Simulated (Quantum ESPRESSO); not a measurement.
# Rb3SeF (invented, antiperovskite type): band edges, effective masses and transport, part 4 of 5

Aim: where do the bands of Rb3SeF (invented, antiperovskite type) have their extrema, how heavy are electrons and holes, and what Seebeck coefficient follows?

Quantum ESPRESSO 7.5; DFT PBEsol, scalar-relativistic, plane waves, GBRV ultrasoft pseudopotentials.

So far, gap on the ground-state mesh (eV): step 2 (a first look on a coarse mesh) 1.59; step 3 (relaxing cell and atoms, occupations fixed, SCF threshold …) 1.59. The relaxed cell has a = 6.402 Å (conventional setting).

**5. Band mesh and path**

A mesh of 8×8×8 points at fixed density shows where the extrema lie and feeds the interpolation.

Contents of nscf.in:

```
 &control
  verbosity = 'high'
    calculation='nscf',
    prefix='x',
    outdir='./tmp',
    pseudo_dir='./pseudo',
 /
 &system
  nbnd = 31
    ibrav=0,
    nat=5,
    ntyp=3,
    ecutwfc=45.0,
    ecutrho=270.0,
    occupations='fixed',
 /
 &electrons
  diago_full_acc = .true.
  diago_thr_init = 1.0d-9
    conv_thr=1.0d-12,
    mixing_beta=0.7,
    electron_maxstep=100,
 /
ATOMIC_SPECIES
 F      18.9984  F.upf
 Se     78.9710  Se.upf
 Rb     85.4678  Rb.upf
CELL_PARAMETERS angstrom
     6.402488798    0.000000000    0.000000000
     0.000000000    6.402488798    0.000000000
     0.000000000    0.000000000    6.402488798
ATOMIC_POSITIONS crystal
 F      0.000000000   0.000000000   0.000000000
 Se     0.500000000   0.500000000   0.500000000
 Rb     0.500000000   0.500000000   0.000000000
 Rb     0.500000000   0.000000000   0.500000000
 Rb     0.000000000   0.500000000   0.500000000
K_POINTS automatic
 8 8 8 0 0 0
```

Command:

```sh
OMP_NUM_THREADS=1 mpirun -n 4 pw.x -nk 4 -in nscf.in > nscf.out
```

Log:

```text
[banner, memory and clock lines left out]
Program PWSCF v.7.5

     Atomic positions and unit cell read from directory:
     ./tmp/x.save/

     Message from routine setup:
     using ibrav=0 with symmetry is DISCOURAGED, use correct ibrav instead

     G-vector sticks info

     bravais-lattice index     =            0
     lattice parameter (alat)  =      12.0990  a.u.
     unit-cell volume          =    1771.1000 (a.u.)^3
     number of atoms/cell      =            5
     number of atomic types    =            3
     number of electrons       =        40.00
     number of Kohn-Sham states=           31
     kinetic-energy cutoff     =      45.0000  Ry
     charge density cutoff     =     270.0000  Ry
     Exchange-correlation= SLA  PW   PSX  PSC
                           (   1   4  10   8   0   0   0)

     celldm(1)=  12.098950  celldm(2)=   0.000000  celldm(3)=   0.000000
     celldm(4)=   0.000000  celldm(5)=   0.000000  celldm(6)=   0.000000

     crystal axes: (cart. coord. in units of alat)
               a(1) = (   1.000000   0.000000   0.000000 )
               a(2) = (   0.000000   1.000000   0.000000 )
               a(3) = (   0.000000   0.000000   1.000000 )

     reciprocal axes: (cart. coord. in units 2 pi/alat)
               b(1) = (  1.000000  0.000000  0.000000 )
               b(2) = (  0.000000  1.000000  0.000000 )
               b(3) = (  0.000000  0.000000  1.000000 )

     PseudoPot. # 1 for F  read from file:
     ./pseudo/F.upf
     Pseudo is Ultrasoft, Zval =  7.0
     Using radial grid of  799 points,  4 beta functions with:
                l(1) =   0
                l(2) =   0
                l(3) =   1
                l(4) =   1
     Q(r) pseudized with  8 coefficients,  rinner =    0.950   0.950   0.950

     PseudoPot. # 2 for Se read from file:
     ./pseudo/Se.upf
     Pseudo is Ultrasoft + core correction, Zval =  6.0
     Using radial grid of  877 points,  6 beta functions with:
                l(1) =   0
                l(2) =   0
                l(3) =   1
                l(4) =   1
                l(5) =   2
                l(6) =   2
     Q(r) pseudized with  8 coefficients,  rinner =    1.300   1.300   1.300
                                                       1.300   1.300

     PseudoPot. # 3 for Rb read from file:
     ./pseudo/Rb.upf
     Pseudo is Ultrasoft + core correction, Zval =  9.0
     Using radial grid of  881 points,  6 beta functions with:
                l(1) =   0
                l(2) =   0
                l(3) =   1
                l(4) =   1
                l(5) =   2
                l(6) =   2
     Q(r) pseudized with  8 coefficients,  rinner =    1.900   1.900   1.900
                                                       1.900   1.900

     atomic species   valence    mass     pseudopotential
     F                 7.00    18.99840     F ( 1.00)
     Se                6.00    78.97100     Se( 1.00)
     Rb                9.00    85.46780     Rb( 1.00)

     48 Sym. Ops., with inversion, found

   Cartesian axes

     site n.     atom                  positions (alat units)
         1        F      tau(   1) = (   0.0000000   0.0000000   0.0000000  )
         2        Se     tau(   2) = (   0.5000000   0.5000000   0.5000000  )
         3        Rb     tau(   3) = (   0.5000000   0.5000000   0.0000000  )
         4        Rb     tau(   4) = (   0.5000000   0.0000000   0.5000000  )
         5        Rb     tau(   5) = (   0.0000000   0.5000000   0.5000000  )

   Crystallographic axes

     site n.     atom                  positions (cryst. coord.)
         1        F      tau(   1) = (  0.0000000  0.0000000  0.0000000  )
         2        Se     tau(   2) = (  0.5000000  0.5000000  0.5000000  )
         3        Rb     tau(   3) = (  0.5000000  0.5000000  0.0000000  )
         4        Rb     tau(   4) = (  0.5000000  0.0000000  0.5000000  )
         5        Rb     tau(   5) = (  0.0000000  0.5000000  0.5000000  )

     number of k points=    35
                       cart. coord. in units 2pi/alat
        k(    1) = (   0.0000000   0.0000000   0.0000000), wk =   0.0039062
        k(    2) = (   0.0000000   0.0000000   0.1250000), wk =   0.0234375
        k(    3) = (   0.0000000   0.0000000   0.2500000), wk =   0.0234375
        k(    4) = (   0.0000000   0.0000000   0.3750000), wk =   0.0234375
        k(    5) = (   0.0000000   0.0000000  -0.5000000), wk =   0.0117188
        k(    6) = (   0.0000000   0.1250000   0.1250000), wk =   0.0468750
        [...]

                       cryst. coord.
        k(    1) = (   0.0000000   0.0000000   0.0000000), wk =   0.0039062
        k(    2) = (   0.0000000   0.0000000   0.1250000), wk =   0.0234375
        k(    3) = (   0.0000000   0.0000000   0.2500000), wk =   0.0234375
        k(    4) = (   0.0000000   0.0000000   0.3750000), wk =   0.0234375
        k(    5) = (   0.0000000   0.0000000  -0.5000000), wk =   0.0117188
        k(    6) = (   0.0000000   0.1250000   0.1250000), wk =   0.0468750
        [...]

     Dense  grid:   132931 G-vectors     FFT dimensions: (  64,  64,  64)

     Smooth grid:    72455 G-vectors     FFT dimensions: (  54,  54,  54)

     Dynamical RAM for                 wfc:       4.27 MB

     Dynamical RAM for     wfc (w. buffer):       4.27 MB

     Dynamical RAM for           str. fact:       6.09 MB

     Dynamical RAM for           local pot:       0.00 MB

     Dynamical RAM for          nlocal pot:      11.02 MB

     Dynamical RAM for                qrad:       3.96 MB

     Dynamical RAM for          rho,v,vnew:      12.09 MB

     Dynamical RAM for           G-vectors:       8.16 MB

     Dynamical RAM for          h,s,v(r/c):       0.18 MB

     Dynamical RAM for          <psi|beta>:       0.04 MB

     Dynamical RAM for                 psi:       8.54 MB

     Dynamical RAM for                hpsi:       8.54 MB

     Dynamical RAM for                spsi:       8.54 MB

     Dynamical RAM for      wfcinit/wfcrot:       8.56 MB

     Dynamical RAM for           addusdens:      97.36 MB

     The potential is recalculated from file :
     ./tmp/x.save/charge-density

     negative rho (up, down):  2.130E-01 0.000E+00
     Starting wfcs are   38 randomized atomic wfcs

     Band Structure Calculation
     Davidson diagonalization with overlap

     Computing kpt #:     1  of     9 on this pool

     Computing kpt #:     2  of     9 on this pool

     Computing kpt #:     3  of     9 on this pool

     Computing kpt #:     4  of     9 on this pool

     Computing kpt #:     5  of     9 on this pool

     Computing kpt #:     6  of     9 on this pool

     Computing kpt #:     7  of     9 on this pool

     Computing kpt #:     8  of     9 on this pool

     Computing kpt #:     9  of     9 on this pool

     ethr =  1.00E-09,  avg # of iterations = 43.1

     End of band structure calculation

          k = 0.0000 0.0000 0.0000 (  9045 PWs)   bands (ev):

   -25.7587 -25.7389 -25.7389 -17.8123 -10.0028 -10.0028 -10.0028  -9.9174
    -9.9174  -9.9174  -9.7495  -9.7495  -9.7495  -9.4124   0.3745   0.3745
     0.3745   1.0012   1.0012   1.0012   2.5936   4.8890   4.8890   5.1957
     5.1957   5.1957   7.3093   7.3093   7.3093   7.8066   7.9913

          k = 0.0000 0.0000 0.1250 (  8998 PWs)   bands (ev):

   -25.7580 -25.7396 -25.7389 -17.8123 -10.0259  -9.9987  -9.9987  -9.9187
    -9.9187  -9.9178  -9.8581  -9.7525  -9.7525  -9.2586   0.3664   0.3745
     0.3745   0.8466   0.9878   0.9878   2.7072   4.8691   4.9711   5.2206
     5.2488   5.2488   6.9762   7.3047   7.3047   7.8738   7.9853

          k = 0.0000 0.0000 0.2500 (  8986 PWs)   bands (ev):

   -25.7562 -25.7414 -25.7389 -17.8123 -10.1289  -9.9877  -9.9877  -9.9351
    -9.9225  -9.9225  -9.9188  -9.7599  -9.7599  -9.0241   0.3463   0.3746
     0.3746   0.5210   0.9562   0.9562   2.9901   4.7193   5.2098   5.2856
     5.3780   5.3780   6.6522   7.3208   7.3208   7.6165   7.8554

          k = 0.0000 0.0000 0.3750 (  9018 PWs)   bands (ev):

   -25.7536 -25.7438 -25.7389 -17.8123 -10.2357  -9.9739  -9.9739  -9.9508
    -9.9288  -9.9288  -9.9198  -9.7676  -9.7676  -8.8451   0.2273   0.3357
     0.3747   0.3747   0.9254   0.9254   3.3735   4.3671   5.3596   5.5080
     5.5080   5.5659   6.5490   7.1855   7.3807   7.3946   7.3946

     [... levels at further points cut ...]
          k =-0.5000-0.5000-0.5000 (  9104 PWs)   bands (ev):

   -25.7453 -25.7453 -25.7453 -17.8122 -10.7810 -10.0103 -10.0103 -10.0103
    -9.8593  -9.8593  -9.8593  -9.6726  -9.6726  -8.2088  -0.0136  -0.0136
    -0.0136   0.3606   0.3606   0.3606   5.0089   5.5077   5.5077   5.5077
     5.5445   5.5445   5.5445   6.9595   6.9595   6.9595   7.5191

     highest occupied, lowest unoccupied level (ev):     1.0012    2.5936

     XML data file, pseudopotentials, collected wavefunctions
```

Elapsed: 40 s, on 4 MPI ranks of Arm Neoverse V2, shared host; peak memory 0.17 GiB; 2.6 min of CPU time.

Numbers from this step:

```
gap on the band mesh : 1.592 eV
```

**6. Bands along a path**

The levels are followed along a path through the zone.

A path through the symmetry points, for the eye.

bands.in, as its differences from nscf.in of step 5:

```diff
@@ -2,3 +2,3 @@
   verbosity = 'high'
-    calculation='nscf',
+    calculation='bands',
     prefix='x',
@@ -37,3 +37,12 @@
  Rb     0.000000000   0.500000000   0.500000000
-K_POINTS automatic
- 8 8 8 0 0 0
+K_POINTS crystal
+ 50
+   0.000000000  0.000000000  0.000000000 1
+   0.000000000  0.062500000  0.000000000 1
+   0.000000000  0.125000000  0.000000000 1
+   0.000000000  0.187500000  0.000000000 1
+   0.000000000  0.250000000  0.000000000 1
+   0.000000000  0.312500000  0.000000000 1
+   0.000000000  0.375000000  0.000000000 1
+   0.000000000  0.437500000  0.000000000 1
+      [... 42 more points cut here ...]
```

Command:

```sh
OMP_NUM_THREADS=1 mpirun -n 4 pw.x -nk 4 -in bands.in > bands.out
```

Log:

```text
[banner, memory and clock lines left out]
Program PWSCF v.7.5

     Atomic positions and unit cell read from directory:
     ./tmp/x.save/

     Message from routine setup:
     using ibrav=0 with symmetry is DISCOURAGED, use correct ibrav instead

     G-vector sticks info

     bravais-lattice index     =            0
     lattice parameter (alat)  =      12.0990  a.u.
     unit-cell volume          =    1771.1000 (a.u.)^3
     number of atoms/cell      =            5
     number of atomic types    =            3
     number of electrons       =        40.00
     number of Kohn-Sham states=           31
     kinetic-energy cutoff     =      45.0000  Ry
     charge density cutoff     =     270.0000  Ry
     Exchange-correlation= SLA  PW   PSX  PSC
                           (   1   4  10   8   0   0   0)

     celldm(1)=  12.098950  celldm(2)=   0.000000  celldm(3)=   0.000000
     celldm(4)=   0.000000  celldm(5)=   0.000000  celldm(6)=   0.000000

     crystal axes: (cart. coord. in units of alat)
               a(1) = (   1.000000   0.000000   0.000000 )
               a(2) = (   0.000000   1.000000   0.000000 )
               a(3) = (   0.000000   0.000000   1.000000 )

     reciprocal axes: (cart. coord. in units 2 pi/alat)
               b(1) = (  1.000000  0.000000  0.000000 )
               b(2) = (  0.000000  1.000000  0.000000 )
               b(3) = (  0.000000  0.000000  1.000000 )

     PseudoPot. # 1 for F  read from file:
     ./pseudo/F.upf
     Pseudo is Ultrasoft, Zval =  7.0
     Using radial grid of  799 points,  4 beta functions with:
                l(1) =   0
                l(2) =   0
                l(3) =   1
                l(4) =   1
     Q(r) pseudized with  8 coefficients,  rinner =    0.950   0.950   0.950

     PseudoPot. # 2 for Se read from file:
     ./pseudo/Se.upf
     Pseudo is Ultrasoft + core correction, Zval =  6.0
     Using radial grid of  877 points,  6 beta functions with:
                l(1) =   0
                l(2) =   0
                l(3) =   1
                l(4) =   1
                l(5) =   2
                l(6) =   2
     Q(r) pseudized with  8 coefficients,  rinner =    1.300   1.300   1.300
                                                       1.300   1.300

     PseudoPot. # 3 for Rb read from file:
     ./pseudo/Rb.upf
     Pseudo is Ultrasoft + core correction, Zval =  9.0
     Using radial grid of  881 points,  6 beta functions with:
                l(1) =   0
                l(2) =   0
                l(3) =   1
                l(4) =   1
                l(5) =   2
                l(6) =   2
     Q(r) pseudized with  8 coefficients,  rinner =    1.900   1.900   1.900
                                                       1.900   1.900

     atomic species   valence    mass     pseudopotential
     F                 7.00    18.99840     F ( 1.00)
     Se                6.00    78.97100     Se( 1.00)
     Rb                9.00    85.46780     Rb( 1.00)

     48 Sym. Ops., with inversion, found

   Cartesian axes

     site n.     atom                  positions (alat units)
         1        F      tau(   1) = (   0.0000000   0.0000000   0.0000000  )
         2        Se     tau(   2) = (   0.5000000   0.5000000   0.5000000  )
         3        Rb     tau(   3) = (   0.5000000   0.5000000   0.0000000  )
         4        Rb     tau(   4) = (   0.5000000   0.0000000   0.5000000  )
         5        Rb     tau(   5) = (   0.0000000   0.5000000   0.5000000  )

   Crystallographic axes

     site n.     atom                  positions (cryst. coord.)
         1        F      tau(   1) = (  0.0000000  0.0000000  0.0000000  )
         2        Se     tau(   2) = (  0.5000000  0.5000000  0.5000000  )
         3        Rb     tau(   3) = (  0.5000000  0.5000000  0.0000000  )
         4        Rb     tau(   4) = (  0.5000000  0.0000000  0.5000000  )
         5        Rb     tau(   5) = (  0.0000000  0.5000000  0.5000000  )

     number of k points=    50
                       cart. coord. in units 2pi/alat
        k(    1) = (   0.0000000   0.0000000   0.0000000), wk =   0.0400000
        k(    2) = (   0.0000000   0.0625000   0.0000000), wk =   0.0400000
        k(    3) = (   0.0000000   0.1250000   0.0000000), wk =   0.0400000
        k(    4) = (   0.0000000   0.1875000   0.0000000), wk =   0.0400000
        k(    5) = (   0.0000000   0.2500000   0.0000000), wk =   0.0400000
        k(    6) = (   0.0000000   0.3125000   0.0000000), wk =   0.0400000
        [...]

                       cryst. coord.
        k(    1) = (   0.0000000   0.0000000   0.0000000), wk =   0.0400000
        k(    2) = (   0.0000000   0.0625000   0.0000000), wk =   0.0400000
        k(    3) = (   0.0000000   0.1250000   0.0000000), wk =   0.0400000
        k(    4) = (   0.0000000   0.1875000   0.0000000), wk =   0.0400000
        k(    5) = (   0.0000000   0.2500000   0.0000000), wk =   0.0400000
        k(    6) = (   0.0000000   0.3125000   0.0000000), wk =   0.0400000
        [...]

     Dense  grid:   132931 G-vectors     FFT dimensions: (  64,  64,  64)

     Smooth grid:    72455 G-vectors     FFT dimensions: (  54,  54,  54)

     Dynamical RAM for                 wfc:       4.27 MB

     Dynamical RAM for     wfc (w. buffer):       4.27 MB

     Dynamical RAM for           str. fact:       6.09 MB

     Dynamical RAM for           local pot:       0.00 MB

     Dynamical RAM for          nlocal pot:      11.02 MB

     Dynamical RAM for                qrad:       3.96 MB

     Dynamical RAM for          rho,v,vnew:      12.09 MB

     Dynamical RAM for           G-vectors:       8.16 MB

     Dynamical RAM for          h,s,v(r/c):       0.18 MB

     Dynamical RAM for          <psi|beta>:       0.04 MB

     Dynamical RAM for                 psi:       8.54 MB

     Dynamical RAM for                hpsi:       8.54 MB

     Dynamical RAM for                spsi:       8.54 MB

     Dynamical RAM for      wfcinit/wfcrot:       8.56 MB

     Dynamical RAM for           addusdens:      97.36 MB

     The potential is recalculated from file :
     ./tmp/x.save/charge-density

     negative rho (up, down):  2.130E-01 0.000E+00
     Starting wfcs are   38 randomized atomic wfcs

     Band Structure Calculation
     Davidson diagonalization with overlap

     Computing kpt #:     1  of    13 on this pool

     Computing kpt #:     2  of    13 on this pool

     Computing kpt #:     3  of    13 on this pool

     Computing kpt #:     4  of    13 on this pool
     c_bands:  1 eigenvalues not converged

     Computing kpt #:     5  of    13 on this pool

     Computing kpt #:     6  of    13 on this pool

     Computing kpt #:     7  of    13 on this pool

     Computing kpt #:     8  of    13 on this pool

     Computing kpt #:     9  of    13 on this pool

     Computing kpt #:    10  of    13 on this pool

     Computing kpt #:    11  of    13 on this pool

     Computing kpt #:    12  of    13 on this pool

     Computing kpt #:    13  of    13 on this pool

     ethr =  1.00E-09,  avg # of iterations = 44.4

     End of band structure calculation

          k = 0.0000 0.0000 0.0000 (  9045 PWs)   bands (ev):

   -25.7587 -25.7389 -25.7389 -17.8123 -10.0028 -10.0028 -10.0028  -9.9174
    -9.9174  -9.9174  -9.7495  -9.7495  -9.7495  -9.4124   0.3745   0.3745
     0.3745   1.0012   1.0012   1.0012   2.5936   4.8890   4.8890   5.1957
     5.1957   5.1957   7.3093   7.3093   7.3093   7.8066   7.9913

          k = 0.0000 0.0625 0.0000 (  9021 PWs)   bands (ev):

   -25.7585 -25.7391 -25.7389 -17.8123 -10.0075 -10.0018 -10.0018  -9.9177
    -9.9177  -9.9176  -9.7878  -9.7503  -9.7503  -9.3636   0.3724   0.3745
     0.3745   0.9595   0.9977   0.9977   2.6235   4.8859   4.9097   5.2021
     5.2095   5.2095   7.1873   7.3075   7.3075   7.8950   7.9599

          k = 0.0000 0.1250 0.0000 (  8998 PWs)   bands (ev):

   -25.7580 -25.7396 -25.7389 -17.8123 -10.0259  -9.9987  -9.9987  -9.9187
    -9.9187  -9.9178  -9.8581  -9.7525  -9.7525  -9.2586   0.3664   0.3745
     0.3745   0.8466   0.9878   0.9878   2.7072   4.8691   4.9711   5.2206
     5.2488   5.2488   6.9762   7.3047   7.3047   7.8738   7.9853

          k = 0.0000 0.1875 0.0000 (  8990 PWs)   bands (ev):

   -25.7572 -25.7403 -25.7389 -17.8123 -10.0681  -9.9939  -9.9939  -9.9202
    -9.9202  -9.9183  -9.9103  -9.7558  -9.7558  -9.1393   0.3575   0.3745
     0.3745   0.6903   0.9732   0.9732   2.8327   4.8196   5.0721   5.2495
     5.3079   5.3079   6.7869   7.3068   7.3068   7.7520   8.0352

     [... levels at further points cut ...]
          k = 0.5000 0.5000 0.0000 (  9076 PWs)   bands (ev):

   -25.7455 -25.7453 -25.7453 -17.8123 -10.5625 -10.0103  -9.9371  -9.9371
    -9.9329  -9.9329  -9.8594  -9.8051  -9.6728  -8.4594   0.0207   0.0207
     0.3722   0.3873   0.3873   0.8337   4.7129   4.8236   4.8236   5.0870
     5.8879   5.8879   6.3221   6.6245   6.6245   7.4894   7.5054

     XML data file, pseudopotentials, collected wavefunctions
```

Elapsed: 58 s, on 4 MPI ranks; peak memory 0.17 GiB.

The electronic bands at the labelled points (eV, zero at the Fermi or highest occupied level of the dense run; v1 is the highest filled band, c1 the lowest empty one):

```csv
point,v4,v3,v2,v1,c1,c2,c3,c4
Γ,-0.63,0.00,0.00,0.00,1.59,3.89,3.89,4.20
halfway,-0.63,-0.48,-0.04,-0.04,1.99,3.72,4.21,4.28
X,-0.63,-0.63,-0.09,-0.09,2.70,3.03,4.39,4.56
halfway,-0.63,-0.62,-0.50,-0.13,3.08,3.23,4.32,4.62
M,-0.63,-0.61,-0.61,-0.17,3.71,3.82,3.82,4.09
halfway,-0.63,-0.52,-0.46,-0.09,2.35,3.91,4.06,4.46
Γ,-0.63,0.00,0.00,0.00,1.59,3.89,3.89,4.20
halfway,-0.67,-0.52,-0.51,-0.51,2.68,4.14,4.14,4.33
R,-1.01,-0.64,-0.64,-0.64,4.01,4.51,4.51,4.51
halfway,-0.63,-0.62,-0.58,-0.53,3.42,3.43,4.47,4.48
X,-0.63,-0.63,-0.09,-0.09,2.70,3.03,4.39,4.56
jump to R,-1.01,-0.64,-0.64,-0.64,4.01,4.51,4.51,4.51
halfway,-0.64,-0.63,-0.63,-0.62,3.82,4.03,4.03,4.40
M,-0.63,-0.61,-0.61,-0.17,3.71,3.82,3.82,4.09
```

On this path the gap is direct, 1.59 eV, with the valence top at Γ and the conduction bottom at Γ.

(Part 4 of 5 ends here.)

[Launcher and loader lines and one remark on files are left out of these logs.]

[Logs are printed without paths, hosts, clocks, repeated set-up lines and the standing remarks that a program may print on its own settings, such as how far it seeks lower states.]

[Hosts, paths, dates, database ids (printed as entryN), source tags and the programs' standing remarks are cut or masked in the printed files.]
